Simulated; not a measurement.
# Quasiparticle gap of WSO (2H monolayer (Janus)), part 2 of 2

Aim: the quasiparticle gap of WSO (2H monolayer (Janus)), starting from PBE.

PBE, then G0W0 on it, plane waves, PAW. Known limits of the many-body steps: finite bands, screening cutoff and k mesh; no spin-orbit coupling in G0W0; screening cutoff under 40 eV in some runs; crude mesh.

So far. Step 2 (Bands along the symmetry lines): Over mesh and path the gap is 1.553 eV, from k = Γ to k = (0.333, 0.333, 0.000). The least direct gap found is 2.327 eV, at k = (0.050, 0.000, 0.000). The program's warnings for this run: xc potential rough in thin density. Step 3 (The quasiparticle correction): Over all 7 irreducible mesh points the G0W0 gap is 2.393 eV, from k = Γ to k = (0.333, 0.333, 0.000). The PBE gap of this run on the mesh is 1.553 eV.

In doubt: masses and optical values from hybrid runs of this build are listed as unsure (in some of the runs), which bears on the screening that GW takes from such a start.

**4. Spin-orbit coupling in PBE**

This run has two-component orbitals with spin-orbit coupling.

This step: DFT, PBE with spin-orbit coupling, plane waves, PAW; PAW set soft_1.

Contents of input.yaml:

```yaml
crystal:
  lattice:
    - [3.0054232082, 0.0, 0.0]
    - [-1.5027116041, 2.6027728474, 0.0]
    - [0.0, 0.0, 28.8]
  atoms:
    - { symbol: W, position: [0.3333333333, 0.6666666667, 0.5081420806] }
    - { symbol: O, position: [0.6666666667, 0.3333333333, 0.5486219072] }
    - { symbol: S, position: [0.6666666667, 0.3333333333, 0.4513780928] }
  periodic: [true, true, false]
kpoints:
  mp_grid: { grid: [9, 9, 1] }
  band_path:
    path:
      - [0, 0, 0]
      - [0.5, 0, 0]
      - [0.3333333333333, 0.3333333333333, 0]
      - [0, 0, 0]
    npoints: 10
hamiltonian:
  xc: pbe
  pseudopotentials: { kind: paw_fr, paw: { folder: soft_1 } }
scf:
  occupations: { method: fixed }
  n_extra_bands: 10
magnetization:
  noncollinear: true
  spin_orbit: true
output:
  eigenvalues: true
```

On the command line:

```bash
dft run input.yaml --threads 4 --pin off --max-ram 17510MiB --backend cpu --events-out ev --progress --plain --runs-dir out
```

Numbers of over 12 decimals in the logs are rounded to 6 here.

What it wrote:

```text
[...]
non-collinear run that drives no moment, with spin-orbit: no starting moment large enough to seed its density (crystal.atoms[].spin), no starting occupations that ask for one, no magnetisation constraint and no magnetic field, so the semilocal B_xc is pinned to zero
Crystal: 3 atoms, lattice volume = 225.286 Å³
Basis set: ecut = 420 eV, 4249 PW (Γ)
Bands: 36, of which v1, the nominal top of the filled ones, is band 26 counted from 1 (25 counted from 0)
Symmetry: 6 space group operations + 6 with time reversal
[...]
k-points: 12 of 81 (time reversal used)
Projection manifold: j_resolved (fully-relativistic pseudo-atomic orbitals)
[...]
SCF iter   1: F=—  HF=-11883.042730 eV  |F-HF|=—  |Δ(HF+E_count)|=         —  Δρ=5.20e-2  dr2=7.28e0  dr2_m=0.00e0 (ungated)  ethr=3.10e-3  |M|=0.00e0 ∫|m|=0.00e0 μB  |m|>n=0.0e0 m-floor=0.0e0 τ_xc=0.0e0  β_m=0.30  ⟨swp⟩=8.2  Hψ=2838  notcnv=0  defer=69
[...]
SCF iter  11: F=-11881.398071 eV  HF=-11881.398071 eV  |F-HF|=4.90e-8  |Δ(HF+E_count)|=   2.02e-7  Δρ=4.97e-6  dr2=6.16e-8  dr2_m=0.00e0 (ungated)  ethr=3.85e-10  |M|=0.00e0 ∫|m|=0.00e0 μB  |m|>n=0.0e0 m-floor=0.0e0 τ_xc=0.0e0  ⟨swp⟩=28.1  Hψ=4728  notcnv=0
SCF 1 converged in 11 iterations: F = -11881.398071 eV  dr2 = 6.16e-8
[...]
SCF converged after 11 iterations
Magnetization: |M| = 0.0000 μB,  M = (+0.0000, +0.0000, +0.0000) μB
Absolute magnetization: 0.0000 μB (∫|m|)
  site 0: m = (+0.0000, +0.0000, +0.0000) μB, |m| = 0.0000 μB  (R = 0.86 Å)
  site 1: m = (+0.0000, +0.0000, +0.0000) μB, |m| = 0.0000 μB  (R = 0.86 Å)
  site 2: m = (+0.0000, +0.0000, +0.0000) μB, |m| = 0.0000 μB  (R = 0.98 Å)
Free energy (F): -11881.398071 eV
[...]
Internal energy: -11881.398071 eV  (E = F + TS)
E sigma→0 (E₀):  -11881.398071 eV
Fermi energy:    -5.607890 eV
[...]
--- Band table (eV; the first three rows and the last of 12) ---
  k-point 0: bands = [... 22 lower, -7.8244, -7.8244, -5.6079, -5.6079, -3.3514, -3.3514, -3.2411, -3.2411, ... 6 higher]
  k-point 1: bands = [... 22 lower, -8.0357, -7.9672, -5.8535, -5.8473, -3.6073, -3.4999, -3.2424, -3.1380, ... 6 higher]
  k-point 2: bands = [... 22 lower, -8.2409, -8.1605, -6.6182, -6.5798, -3.8208, -3.6109, -3.3196, -3.2590, ... 6 higher]
  k-point 11: bands = [... 22 lower, -8.8516, -8.7915, -6.7519, -6.3537, -4.0879, -4.0806, -2.5341, -2.4506, ... 6 higher]
  ° read free of the cell's end (the report's vacuum.weakly_bound_levels)
```

Wall time 13 s (4 threads of Intel Xeon 6975P-C (Granite Rapids), shared host); peak memory 1 GiB.

This step gave:

```yaml
filled_bands: 26
gap: 1.520 eV
valence_top_at: Γ
conduction_bottom_at: K
least_direct_gap: 2.183 eV
cell_height: 28.80 Å
thickness_between_outer_atoms: 2.801 Å
ionisation_potential_top_face: 6.413 eV
electron_affinity_top_face: 4.893 eV
```

Over mesh and path the gap is 1.520 eV, from k = Γ to k = (0.333, 0.333, 0.000). The least direct gap found is 2.183 eV, at k = (0.033, 0.033, 0.000). PBE+SOC against PBE: 1.520 − 1.553 = −0.033 eV, with the same mesh, set of files (read in its fully relativistic form for the spin-orbit run) and cutoff, and both edges at the same k points.

**5. Side by side**

Each gap is the least one over the points named; times are wall times on shared hosts, not benchmarks. A G0W0 time includes the run's own self-consistent start. Rows marked * are further runs, not shown as steps, whose inputs differ from the G0W0 step on the same start in the columns given; solver thresholds can differ too.

| level | mesh | files, cutoff | bands summed, screening | points | gap (eV) | valence top | conduction bottom | least direct gap (eV) | time |
| --- | --- | --- | --- | --- | --- | --- | --- | --- | --- |
| PBE | 9×9×1 | soft_1 PAW, 420 eV | - | mesh and path | 1.553 | Γ | (0.333, 0.333, 0.000) | 2.327 | 2.7 s |
| PBE+SOC | 9×9×1 | soft_1 PAW, 420 eV | - | mesh and path | 1.520 | Γ | (0.333, 0.333, 0.000) | 2.183 | 13 s |
| G0W0@PBE* | 6×6×1 | soft_1 PAW, 420 eV | 84, 27 eV | all 7 irreducible mesh points | 2.633 | Γ | (0.333, 0.333, 0.000) | 3.456 | 6.7 s |
| G0W0@PBE* | 6×6×1 | soft_1 PAW, 420 eV | 215, 54 eV | all 7 irreducible mesh points | 2.436 | Γ | (0.333, 0.333, 0.000) | 3.375 | 19 s |
| G0W0@PBE | 6×6×1 | soft_1 PAW, 420 eV | 449, 90 eV | all 7 irreducible mesh points | 2.393 | Γ | (0.333, 0.333, 0.000) | 3.358 | 93 s |
| G0W0@PBE* | 6×6×1 | soft_1 PAW, 420 eV | 815, 135 eV | all 7 irreducible mesh points | 2.406 | Γ | (0.333, 0.333, 0.000) | 3.364 | 5.3 min |
| G0W0@PBE* | 9×9×1 | soft_1 PAW, 420 eV | 215, 54 eV | 10 of 12 irreducible mesh points | 2.438 | Γ | (0.333, 0.333, 0.000) | 3.363 | 59 s |
| G0W0@PBE* | 3×3×1 | soft_1 PAW, 420 eV | 215, 54 eV | all 3 irreducible mesh points | 2.293 | Γ | (0.333, 0.333, 0.000) | 3.215 | 5.2 s |

**6. Outcome**

* PBE gap over mesh and path: 1.553 eV, from k = Γ to k = (0.333, 0.333, 0.000)
* G0W0@PBE gap over all 7 irreducible mesh points: 2.393 eV, from k = Γ to k = (0.333, 0.333, 0.000)
* PBE+SOC gap over mesh and path: 1.520 eV
* GW settings: 6×6×1 mesh, 436 empty bands, screening to 90 eV, PAW set soft_1 files
* known limits: finite bands, screening cutoff and k mesh; no spin-orbit coupling in G0W0; screening cutoff under 40 eV in some runs; crude mesh

**Reading.** Over all 7 irreducible mesh points the G0W0 gap is 2.393 eV, from k = Γ to k = (0.333, 0.333, 0.000). The PBE gap of this run on the mesh is 1.553 eV. The two states that bound the G0W0 gap lie that far apart at the start, so the correction of the gap is 2.393 − 1.553 = +0.840 eV. The valence state moves by −5.817 − (−5.611) = −0.206 eV and the conduction state by −3.423 − (−4.058) = +0.635 eV, on the run's own scale; with 84 bands the edge states move by +0.191 and +1.271 eV, so the split between the edges depends on the bands and cutoff. Both edges that PBE shows over mesh and path lie at k points where levels were corrected. Levels at other points were not corrected, so a lower G0W0 gap elsewhere in the zone is not ruled out. From 84 bands and 27 eV to 815 bands and 135 eV the gap moves by 2.406 − 2.633 = −0.227 eV (rung by rung 2.633, 2.436, 2.393, 2.406 eV); bands and screening cutoff rise together, so their parts are not told apart. The gap turns back along the series (2.633, 2.436, 2.393, 2.406 eV), so no line is drawn and the limit is not known. With the 9×9×1 mesh in place of the 6×6×1 mesh and all else as in the G0W0@PBE row with 215 bands, the gap differs by 2.438 − 2.436 = +0.002 eV, and that of the start by 1.553 − 1.553 = +0.000 eV. With the 3×3×1 mesh in place of the 6×6×1 mesh and all else as in the G0W0@PBE row with 215 bands, the gap differs by 2.293 − 2.436 = −0.143 eV, and that of the start by 1.564 − 1.553 = +0.011 eV. G0W0 on other starts in this series, not shown as steps and not all at these settings: 2.684 eV on HSE06 (6×6×1, soft_1 PAW, 215 bands, 54 eV). PBE+SOC against PBE: 1.520 − 1.553 = −0.033 eV, with the same mesh, set of files (read in its fully relativistic form for the spin-orbit run) and cutoff, and both edges at the same k points. What spin-orbit coupling does to the G0W0 levels was not computed, so no sum with the G0W0 gap is formed. For the G0W0 step: the program's warnings for this run: metallic iterate. For the further run with 84 bands on the 6×6×1 mesh, the program warns: metallic iterate. For the further run with 215 bands on the 6×6×1 mesh, the program warns: metallic iterate. For the further run with 815 bands on the 6×6×1 mesh, the program warns: metallic iterate. For the further run with 215 bands on the 9×9×1 mesh, the program warns: metallic iterate. For the further run with 215 bands on the 3×3×1 mesh, the program warns: metallic iterate. The G0W0 runs are scalar-relativistic. G0W0 is shown with one set of atomic data (soft_1 PAW), so the error from the files is not known here. A screening cutoff under 40 eV is crude: G0W0@PBE with 84 bands at 27 eV. The 3×3×1 mesh is crude for this cell: the images of its supercell lie only 9 Å apart.

[Paths, hosts, dates, memory and timing lines, banners, echoed tables and standing remarks are left out of the program output.]

[Logs are printed without paths, hosts, clocks, repeated set-up lines and the standing remarks that a program may print on its own settings, such as how far it seeks lower states.]

[Runs of the session that timed out or met a known fault of the program may be left out.]

[Cells called generated may have been cut or substituted from an entry of the Crystallography Open Database or the Materials Project.]

[Hosts, paths, dates, database ids (printed as entryN), source tags and the programs' standing remarks are cut or masked in the printed files.]
